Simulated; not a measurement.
## What other settings do to the phonons of Cu3Hg (built on the sites of a database entry of Li3Hg)

Wanted: the effect of changed and faulty phonon settings on Cu3Hg (built on the sites of a database entry of Li3Hg).

Calculated with an electronic-structure code; DFT PBE+D3(BJ), scalar-relativistic, plane waves, PAW.

The structure was built from a prototype and need not be the compound's stable phase.

## Step 1: The starting structure

Symmetry: Fm-3m, No. 225, cubic system. Conventional cell: a = 6.020 Å, b = 6.020 Å, c = 6.020 Å, α = 90.00°, β = 90.00°, γ = 90.00°. Cu has 4 Cu at 2.61 Å and 4 Hg at 2.61 Å nearest. Nearest to Cu lie 8 Cu at 2.61 Å. Nearest to Hg lie 8 Cu at 2.61 Å. Farther neighbours are not listed.

## Step 2: Linear response at the zone centre

The cell comes from relaxations at this level that are not shown. The zone centre comes first: it holds the modes that light can see, as far as symmetry allows. No field response is asked, since the mesh shows no gap.

Contents of input.yaml:

```yaml
crystal:
  lattice:
    - [0.0, 3.009930578, 3.009930578]
    - [3.009930578, 0.0, 3.009930578]
    - [3.009930578, 3.009930578, 0.0]
  atoms:
    - { symbol: Cu, position: [0.25, 0.25, 0.25] }
    - { symbol: Cu, position: [0.75, 0.75, 0.75] }
    - { symbol: Cu, position: [0.5, 0.5, 0.5] }
    - { symbol: Hg, position: [0.0, 0.0, 0.0] }
kpoints:
  mp_grid: { grid: [12, 12, 12] }
hamiltonian:
  xc: pbe
  dispersion: d3bj
scf:
  occupations: { method: methfessel_paxton, width: 0.2 }
output:
  eigenvalues: true
phonons:
  method: dfpt
```

The run is started by

```bash
dft run input.yaml --threads 8 --pin off --max-ram 14336MiB --backend cpu --events-out ev --progress --plain --runs-dir out
```

Numbers of over 12 decimals in the logs are rounded to 6 here.

The log of the run:

```text
zone centre: on kpoints.mp_grid the ground state, and the responses unless they are solved on pairs of k-points, stand on 163 of the mesh's 1728 k-points, reduced under 8 symmetry operations, with k and −k counted as one. Each operation leaves every solved displacement unchanged or reverses it
Engine: dft, aarch64-unknown-linux-gnu
Pseudopotentials: kind: paw
Pseudopotential: Cu, paw, valence charge 19, recommended cutoff 420 eV (normal), Cu.paw
Pseudopotential: Hg, paw, valence charge 20, recommended cutoff 420 eV (normal), Hg.paw
Functional definition: PBE
  parameter kappa = 0.804
  parameter beta = 0.066725
  exchange = pbe_x(kappa = kappa, mu = beta*pi^2/3)
  correlation = pbe_c(beta = beta)
Crystal: 4 atoms, lattice volume = 54.538 Å³
Basis set: ecut = 420 eV, 1067 PW (Γ), exchange–correlation on 60×60×60 points (8 copies of the dense FFT grid, shifted against one another)
Bands: 47, of which v1, the nominal top of the filled ones, is band 39 counted from 1 (38 counted from 0)
Symmetry: 48 space group operations
k-points: 163 of 1728 (irreducible under 8 space group operations, time reversal used)
Non-local potential: Cu, projectors of the file, l = 0: 3, l = 1: 2, l = 2: 3, l = 3: 1
Non-local potential: Hg, projectors of the file, l = 0: 3, l = 1: 2, l = 2: 2, l = 3: 1
PAW form: soft (Blöchl's): semilocal exchange-correlation on the pseudo side does not see the compensation charge
PAW one-centre angular grid: Cu, 590 points (default); XC on 64 Gauss nodes
PAW one-centre angular grid: Hg, 590 points (default); XC on 64 Gauss nodes
Initial density: superposition of atomic densities (neutral atoms: chi_scale 0, normalization atom), corrected by the library's trained network
Initial wavefunctions: pseudopotential atomic-orbital guess
Functional: x = pbe(κ = 0.804, μ = 0.219515), c = pbe(β = 0.066725)
SCF iter   1: F=—  HF=-33690.543991 eV  |F-HF|=—  |Δ(HF+E_count)|=         —  Δρ=1.51e-3  dr2=6.86e-4  ethr=1.77e-3  ⟨swp⟩=5.4  Hψ=24281  notcnv=0  defer=40
preconditioner: auto → Kerker (q_TF=auto, 2.890 Å⁻¹)  [metal: Δε(μ)=0.036 eV  Ē_g=11.248 eV  σ=0.200 eV  W_gap=0.15  n_scr=14 (ndim 8)  ℏωp=33.7 eV  f_vac=0.000  D(μ)=1.55/eV (n_scr^D=14)]
SCF iter   2: F=—  HF=-33690.545034 eV  |F-HF|=—  |Δ(HF+E_count)|=   1.04e-3  S|Δr|=    0.00e0  Δρ=6.36e-4  dr2=1.00e-4  ethr=8.91e-7  ⟨swp⟩=2.4  Hψ=15647  notcnv=0  defer=40
SCF iter   3: F=—  HF=-33690.545097 eV  |F-HF|=—  |Δ(HF+E_count)|=   6.27e-5  S|Δr|=    0.00e0  Δρ=3.30e-4  dr2=3.23e-5  ethr=1.30e-7  ⟨swp⟩=2.0  Hψ=10961  notcnv=0  defer=40
SCF iter   4: F=—  HF=-33690.545095 eV  |F-HF|=—  |Δ(HF+E_count)|=   1.60e-6  S|Δr|=    0.00e0  Δρ=7.21e-5  dr2=2.63e-6  ethr=4.19e-8  ⟨swp⟩=2.6  Hψ=11486  notcnv=0  defer=40
SCF iter   5: F=—  HF=-33690.545097 eV  |F-HF|=—  |Δ(HF+E_count)|=   1.74e-6  S|Δr|=    0.00e0  Δρ=2.86e-5  dr2=6.81e-7  ethr=3.41e-9  ⟨swp⟩=2.3  Hψ=10652  notcnv=0  defer=40
SCF iter   6: F=—  HF=-33690.545097 eV  |F-HF|=—  |Δ(HF+E_count)|=   1.37e-7  S|Δr|=    0.00e0  Δρ=1.02e-5  dr2=7.69e-8  ethr=8.84e-10  ⟨swp⟩=2.0  Hψ=9924  notcnv=0  defer=40
SCF iter   7: F=—  HF=-33690.545097 eV  |F-HF|=—  |Δ(HF+E_count)|=   3.73e-9  S|Δr|=    0.00e0  Δρ=2.46e-6  dr2=2.53e-9  ethr=9.99e-11  ⟨swp⟩=2.1  Hψ=8851  notcnv=0  defer=40
SCF iter   8: F=—  HF=-33690.545097 eV  |F-HF|=—  |Δ(HF+E_count)|=  5.82e-10  S|Δr|=    0.00e0  Δρ=5.35e-7  dr2=1.33e-10  ethr=3.29e-12  ⟨swp⟩=2.0  Hψ=10178  notcnv=0  defer=40
SCF iter   9: F=—  HF=-33690.545097 eV  |F-HF|=—  |Δ(HF+E_count)|=    0.00e0  S|Δr|=    0.00e0  Δρ=1.03e-7  dr2=5.77e-12  ethr=1.00e-12  ⟨swp⟩=7.9  Hψ=41045  notcnv=0
SCF iter  10: F=-33690.545097 eV  HF=-33690.545097 eV  |F-HF|=1.46e-11  |Δ(HF+E_count)|=    0.00e0  S|Δr|=    0.00e0  Δρ=1.69e-7  dr2=8.91e-12  ethr=1.00e-12  ⟨swp⟩=5.0  Hψ=30569  notcnv=0
SCF 1 converged in 10 iterations: F = -33690.545097 eV  dr2 = 8.91e-12
  greatest PAW one-centre occupation: 1.000 electrons in one spin orbital (limit 2), on the Hg atom at site 3 (counted from 0), in its partial waves of l = 0
DFPT response loops at Γ: preconditioner auto → Kerker (q_TF=auto, 2.890 Å⁻¹) (partly filled bands, converged f_vac=0.000); β = 1.00, the filter's whole step (`scf.mixing.beta` (0.50) is not read by the response loops under this deck's `scf.mixing.preconditioner`; to damp them name `kerker` or `kerker_dos`, under which they read `scf.mixing.beta`, and type it under 1.00, their step now; both keys bind the ground state too); Broyden in place of MSR1
SCF converged after 10 iterations
Stability not checked: this state was not tested for a lower state beside it, because cold or Methfessel-Paxton smearing, or corrected tetrahedra, fill the levels in a way that the test cannot read (fill_not_monotonic; see scf.lower_state_search)
Free energy (F): -33690.545097 eV
Harris-Foulkes:  -33690.545097 eV  (|F-HF|=1.46e-11)
Internal energy: -33690.541437 eV  (E = F + TS)
E sigma→0 (E₀):  -33690.544182 eV
Entropy (-TS):   -0.003660 eV (-0.915 meV/atom)
Fermi energy:    17.879617 eV
--- Per-component energies (eV) ---
  E_band       = -1360.401546
  E_kinetic    = 1505.489885
  E_local      = -14519.679042  (includes V_loc(G=0)·N_el)
  E_nonlocal   = 1250.603135
  E_hartree    = 6412.366926
  E_xc         = -489.687320
  E_vxc        = -609.975588  (∫ρ·V_xc dr)
  E_paw        = -14940.907904  (= ΣΔE_a)
  E_vpaw       = -1811.575049  (= ΣTr[D̂ρ^β])
  E_aug_tail   = 0.001678  (compensation charges beyond the density's cutoff)
  E_ewald      = -12906.485602
  E_disp       = -2.243192  (pairwise vdW)
  E_smearing   = -0.003660  (= −TS)
  E_closure    = 0.000000  (closes the sum)
  Σ components = -33690.545097   (vs F -33690.545097, Δ=0.00e0)
--- Band table (eV; the first three rows and the last of 163) ---
  k-point 0: bands = [... 35 lower, 15.9019, 15.9019, 22.4863, 23.0553, 23.0553, 23.0553, 23.0606, 23.9916, ... 4 higher]
  k-point 1: bands = [... 35 lower, 15.8929, 15.8929, 21.2688, 22.6234, 22.7015, 22.7015, 23.4930, 24.2349, ... 4 higher]
  k-point 2: bands = [... 35 lower, 15.8698, 15.8698, 19.6153, 22.2268, 22.2268, 22.4028, 23.7556, 23.8904, ... 4 higher]
  k-point 162: bands = [... 35 lower, 15.9559, 15.9634, 16.1894, 16.3101, 16.3101, 24.1487, 24.6009, 24.8733, ... 4 higher]
--- Phonons (Γ-DFPT): 3 representative perturbations + reference, on 163 of 1728 k-points (Σ response iterations 12) ---
  k mesh reduced under 8 symmetry operations, with k and −k counted as one. Each operation leaves every solved displacement unchanged or reverses it
  ASR residual: 9.496e-5 → 0.000e0 eV/Å²; symmetrization residual: 1.658e-5 eV/Å²
  pairwise dispersion correction: d3bj (s6 = 1.0, s8 = 0.7875, a1 = 0.4289, a2_bohr = 4.4407), with the weights of each atom's references fixed at the reference crystal's, and the forces and stress that the weights' published response gives there kept as a pressure on the atom's counted neighbours (hamiltonian.dispersion)
  ASR residual per site (eV/Å²): 4.45e-5 4.45e-5 9.50e-5 4.04e-5
  Γ frequencies (cm⁻¹): 0.00 0.00 0.00 134.00 134.00 134.00 154.51 154.51 154.51 193.59 193.59 193.59
  non-analytic LO–TO correction: not included (Born effective charges unavailable; polar crystals: no LO–TO splitting at Γ)
```

Elapsed: 27 s, on 8 threads of Arm Neoverse V2, shared host; peak memory 1.5 GiB; 3.2 min of CPU time.

The column dr2 measures how far the density is from self-consistency, as an energy; F and HF (Harris–Foulkes) agree once it is small.

Numbers from this step:

- volume per atom: 13.63 Å³
- gap on the k-mesh: 0 eV
- sum-rule residual before enforcement: 9.50e-5 eV/Å²
- point group: m-3m
- highest optical mode at the zone centre (no LO-TO term): 193.6 cm⁻¹
- lowest optical zone-centre mode: 134 cm⁻¹

Patterns of degenerate modes are one choice out of their space. The modes at Γ (shares of kinetic energy by element, %):

| mode | frequency (cm⁻¹) | symmetry | Cu % | Hg % |
| --- | --- | --- | --- | --- |
| 1 | 0.0 | acoustic | 49 | 51 |
| 2 | 0.0 | acoustic | 49 | 51 |
| 3 | 0.0 | acoustic | 49 | 51 |
| 4 | 134.0 | T1u | 70 | 30 |
| 5 | 134.0 | T1u | 70 | 30 |
| 6 | 134.0 | T1u | 70 | 30 |
| 7 | 154.5 | T2g | 100 | 0 |
| 8 | 154.5 | T2g | 100 | 0 |
| 9 | 154.5 | T2g | 100 | 0 |
| 10 | 193.6 | T1u | 82 | 18 |
| 11 | 193.6 | T1u | 82 | 18 |
| 12 | 193.6 | T1u | 82 | 18 |

Displacements in mode 5 (134.0 cm⁻¹), the largest set to 1:
```
Cu1  0.00  0.02  0.09
Cu2  0.00  0.02  0.09
Cu3  0.01  0.17  1.00
Hg4 -0.01 -0.06 -0.37
```

Displacements in mode 11 (193.6 cm⁻¹), the largest set to 1:
```
Cu1  0.00 -0.28  1.00
Cu2  0.00 -0.28  1.00
Cu3  0.00  0.19 -0.67
Hg4  0.00  0.12 -0.42
```

Before it was imposed, the acoustic sum rule was missed by 9.5e-5 eV/Å². Small misses are needed for a sound result but don't prove that mesh and cutoff are converged. The lowest optical mode is real, 134 cm⁻¹.

## Step 3: Phonons on a q mesh

Stability and thermal properties need the whole zone. Linear response on a 4×4×4 q mesh gives force constants as far as a supercell of that size would.

Changes to input.yaml since step 2:

```diff
@@ -21 +21,8 @@
   method: dfpt
+  qmesh: [4, 4, 4]
+  temperatures: { t_max: 1000, t_step: 50 }
+  qpath:
+    path:
+      - [[0.0, 0.0, 0.0], [0.5, 0.0, 0.5], [0.625, 0.25, 0.625]]
+      - [[0.375, 0.375, 0.75], [0.0, 0.0, 0.0], [0.5, 0.5, 0.5], [0.5, 0.25, 0.75], [0.5, 0.0, 0.5]]
+    npoints: 10
```

The log of the run:

```text
[...]
Crystal: 4 atoms, lattice volume = 54.538 Å³
Basis set: ecut = 420 eV, 1067 PW (Γ), exchange–correlation on 60×60×60 points (8 copies of the dense FFT grid, shifted against one another)
Bands: 47, of which v1, the nominal top of the filled ones, is band 39 counted from 1 (38 counted from 0)
Symmetry: 48 space group operations
k-points: 72 of 1728
[...]
SCF iter   1: F=—  HF=-33690.544001 eV  |F-HF|=—  |Δ(HF+E_count)|=         —  Δρ=1.51e-3  dr2=6.87e-4  ethr=1.77e-3  ⟨swp⟩=5.4  Hψ=10731  notcnv=0  defer=15
[...]
SCF iter  10: F=-33690.545097 eV  HF=-33690.545097 eV  |F-HF|=7.28e-12  |Δ(HF+E_count)|=  2.18e-11  S|Δr|=    0.00e0  Δρ=8.72e-8  dr2=3.10e-12  ethr=1.00e-12  ⟨swp⟩=7.9  Hψ=18036  notcnv=0
SCF 1 converged in 10 iterations: F = -33690.545097 eV  dr2 = 3.10e-12
[...]
phonons: the bands overlap, so this run is a metal and interpolates without the dipole-dipole term. If the crystal is really an insulator or semiconductor, its LO-TO splitting is missing
NSCF: frozen V_eff on 72 k-points
[...]
DFPT response loops at q = (0, 0, 0) (fractional): preconditioner auto → Kerker (q_TF=auto, 2.890 Å⁻¹) (partly filled bands, converged f_vac=0.000); β = 1.00, the filter's whole step (`scf.mixing.beta` (0.50) is not read by the response loops under this deck's `scf.mixing.preconditioner`; to damp them name `kerker` or `kerker_dos`, under which they read `scf.mixing.beta`, and type it under 1.00, their step now; both keys bind the ground state too); Broyden in place of MSR1
[...]
SCF converged after 10 iterations
[...]
Free energy (F): -33690.545097 eV
[...]
Internal energy: -33690.541437 eV  (E = F + TS)
E sigma→0 (E₀):  -33690.544182 eV
Entropy (-TS):   -0.003660 eV (-0.915 meV/atom)
Fermi energy:    17.879618 eV
[...]
--- Band table (eV; the first three rows and the last of 72) ---
  k-point 0: bands = [... 35 lower, 15.9019, 15.9019, 22.4863, 23.0553, 23.0553, 23.0553, 23.0606, 23.9916, ... 4 higher]
  k-point 1: bands = [... 35 lower, 15.8929, 15.8929, 21.2688, 22.6235, 22.7015, 22.7015, 23.4930, 24.2349, ... 4 higher]
  k-point 2: bands = [... 35 lower, 15.8698, 15.8698, 19.6153, 22.2268, 22.2268, 22.4028, 23.7556, 23.8904, ... 4 higher]
  k-point 71: bands = [... 35 lower, 15.9559, 15.9634, 16.1894, 16.3101, 16.3101, 24.1487, 24.6009, 24.8733, ... 4 higher]
--- Phonons (Γ-DFPT): 3 representative perturbations + reference (Σ response iterations 12) ---
  ASR residual: 4.623e-5 → 0.000e0 eV/Å²; symmetrization residual: 1.655e-5 eV/Å²
[...]
ASR residual per site (eV/Å²): 4.62e-5 4.62e-5 1.42e-5 5.16e-6
[...]
--- Phonons (arbitrary-q DFPT): 8 irreducible q on the 4×4×4 mesh ---
  q = [0.0000, 0.0000, 0.0000] (star 1, of the zone-centre solve; hermiticity 3.63e-6, symmetrization 4.24e-12): -0.00 0.00 0.00 134.00 134.00 134.00 154.51 154.51 154.51 193.59 193.59 193.59
  q = [0.0000, 0.0000, 0.2500] (star 8, 3 solved perturbations on 936 of 1728 k-point pairs; hermiticity 3.48e-6, symmetrization 2.09e-12): 27.60 27.60 70.69 110.63 110.63 115.95 169.68 169.68 172.26 190.17 192.67 192.67
[...]
q = [0.0000, 0.2500, 0.2500] (star 6, 6 solved perturbations in 2412 linear systems a pass and spin channel, the states on 510 of 1728 k-point pairs; hermiticity 2.09e-6, symmetrization 7.54e-13): 36.03 36.03 85.28 98.74 98.74 124.69 155.21 178.65 178.65 184.59 195.11 195.11
[...]
sum rule: each row above includes the acoustic sum rule's correction from the zone centre's row sums; it moved no ω² by more than (0.44 cm⁻¹)²
  mesh force constants: q→R imaginary residual 4.94e-18; ASR residual 4.623e-5 → 0.000e0 eV/Å²; symmetrization residual 7.105e-15 eV/Å²
  interpolated dispersion: 62 rows × 12 modes
  density of states and harmonic sums: on the 20×20×20 q-mesh, interpolated from the force constants of a 4×4×4 supercell (no non-analytic term)
  largest difference from the sums on the solved wave vectors: F 8.25e-2 eV, S 1.01e-4 and C_V 1.93e-5 eV/K
  zero-point energy: 0.096788 eV/cell   skipped modes (ω ≤ 0): 152, of them read as no rigid motion or as one in doubt: 149 (5.760e-1 modes/cell left out, lowest -35.17 cm⁻¹)   left out of the sums: 4.80e-2 of the cell's modes: C_V's classical limit lies that fraction below 3 k_B per atom; for a crystal, a wire or a layer, F and S can be off by more, and a phonons.interpolated_qmesh denser along its periods is the remedy for the sampling
```

Wall time 17 min (8 threads); peak memory 8.7 GiB; 2.2 h of CPU time.

This step gave:

```
sum-rule residual before enforcement                    : 4.62e-5 eV/Å²
lowest frequency on the path                            : -35.24 cm⁻¹
highest frequency on the path or at a solved wavevector : 212.9 cm⁻¹
lowest mode on the q mesh (acoustic modes at Γ apart)   : -34.98 cm⁻¹
```

Frequencies (cm⁻¹) solved at each irreducible wavevector; negative means imaginary. Frequencies by wavevector, by row:

| q in reciprocal lattice units | star | mode 1 | mode 2 | mode 3 | mode 4 | mode 10 | mode 11 | mode 12 |
| --- | --- | --- | --- | --- | --- | --- | --- | --- |
| 0 0 0 | 1 | 0 | 0 | 0 | 134 | 193.6 | 193.6 | 193.6 |
| 0 0 0.25 | 8 | 27.6 | 27.6 | 70.7 | 110.6 | 190.2 | 192.7 | 192.7 |
| 0 0 -0.5 | 4 | 38.4 | 38.4 | 79.8 | 96.5 | 183.9 | 188.3 | 188.3 |
| 0 0.25 0.25 | 6 | 36 | 36 | 85.3 | 98.7 | 184.6 | 195.1 | 195.1 |
| 0 0.25 -0.5 | 24 | -14.2 | 38.7 | 78.2 | 109.6 | 191.2 | 198.7 | 204.6 |
| 0 0.25 -0.25 | 12 | -24.1 | 58.2 | 58.4 | 111.1 | 193.5 | 197 | 199.9 |
| 0 -0.5 -0.5 | 3 | -35 | -35 | 112.2 | 122 | 166 | 212.9 | 212.9 |
| 0.25 -0.5 -0.25 | 6 | -18.9 | 64.8 | 64.8 | 94.6 | 195.7 | 195.7 | 200.1 |

Symmetry leaves 8 wavevectors to solve. The lowest mode among them, the acoustic zeros apart, lies at q = (0, -0.5, -0.5) and is imaginary, 35.0i cm⁻¹, so the energy falls along it.

[end of part 1 of 2]

[Logs are printed without paths, hosts, clocks, repeated set-up lines and the standing remarks that a program may print on its own settings, such as how far it seeks lower states.]

[Hosts, paths, dates, database ids (printed as entryN), source tags and the programs' standing remarks are cut or masked in the printed files.]
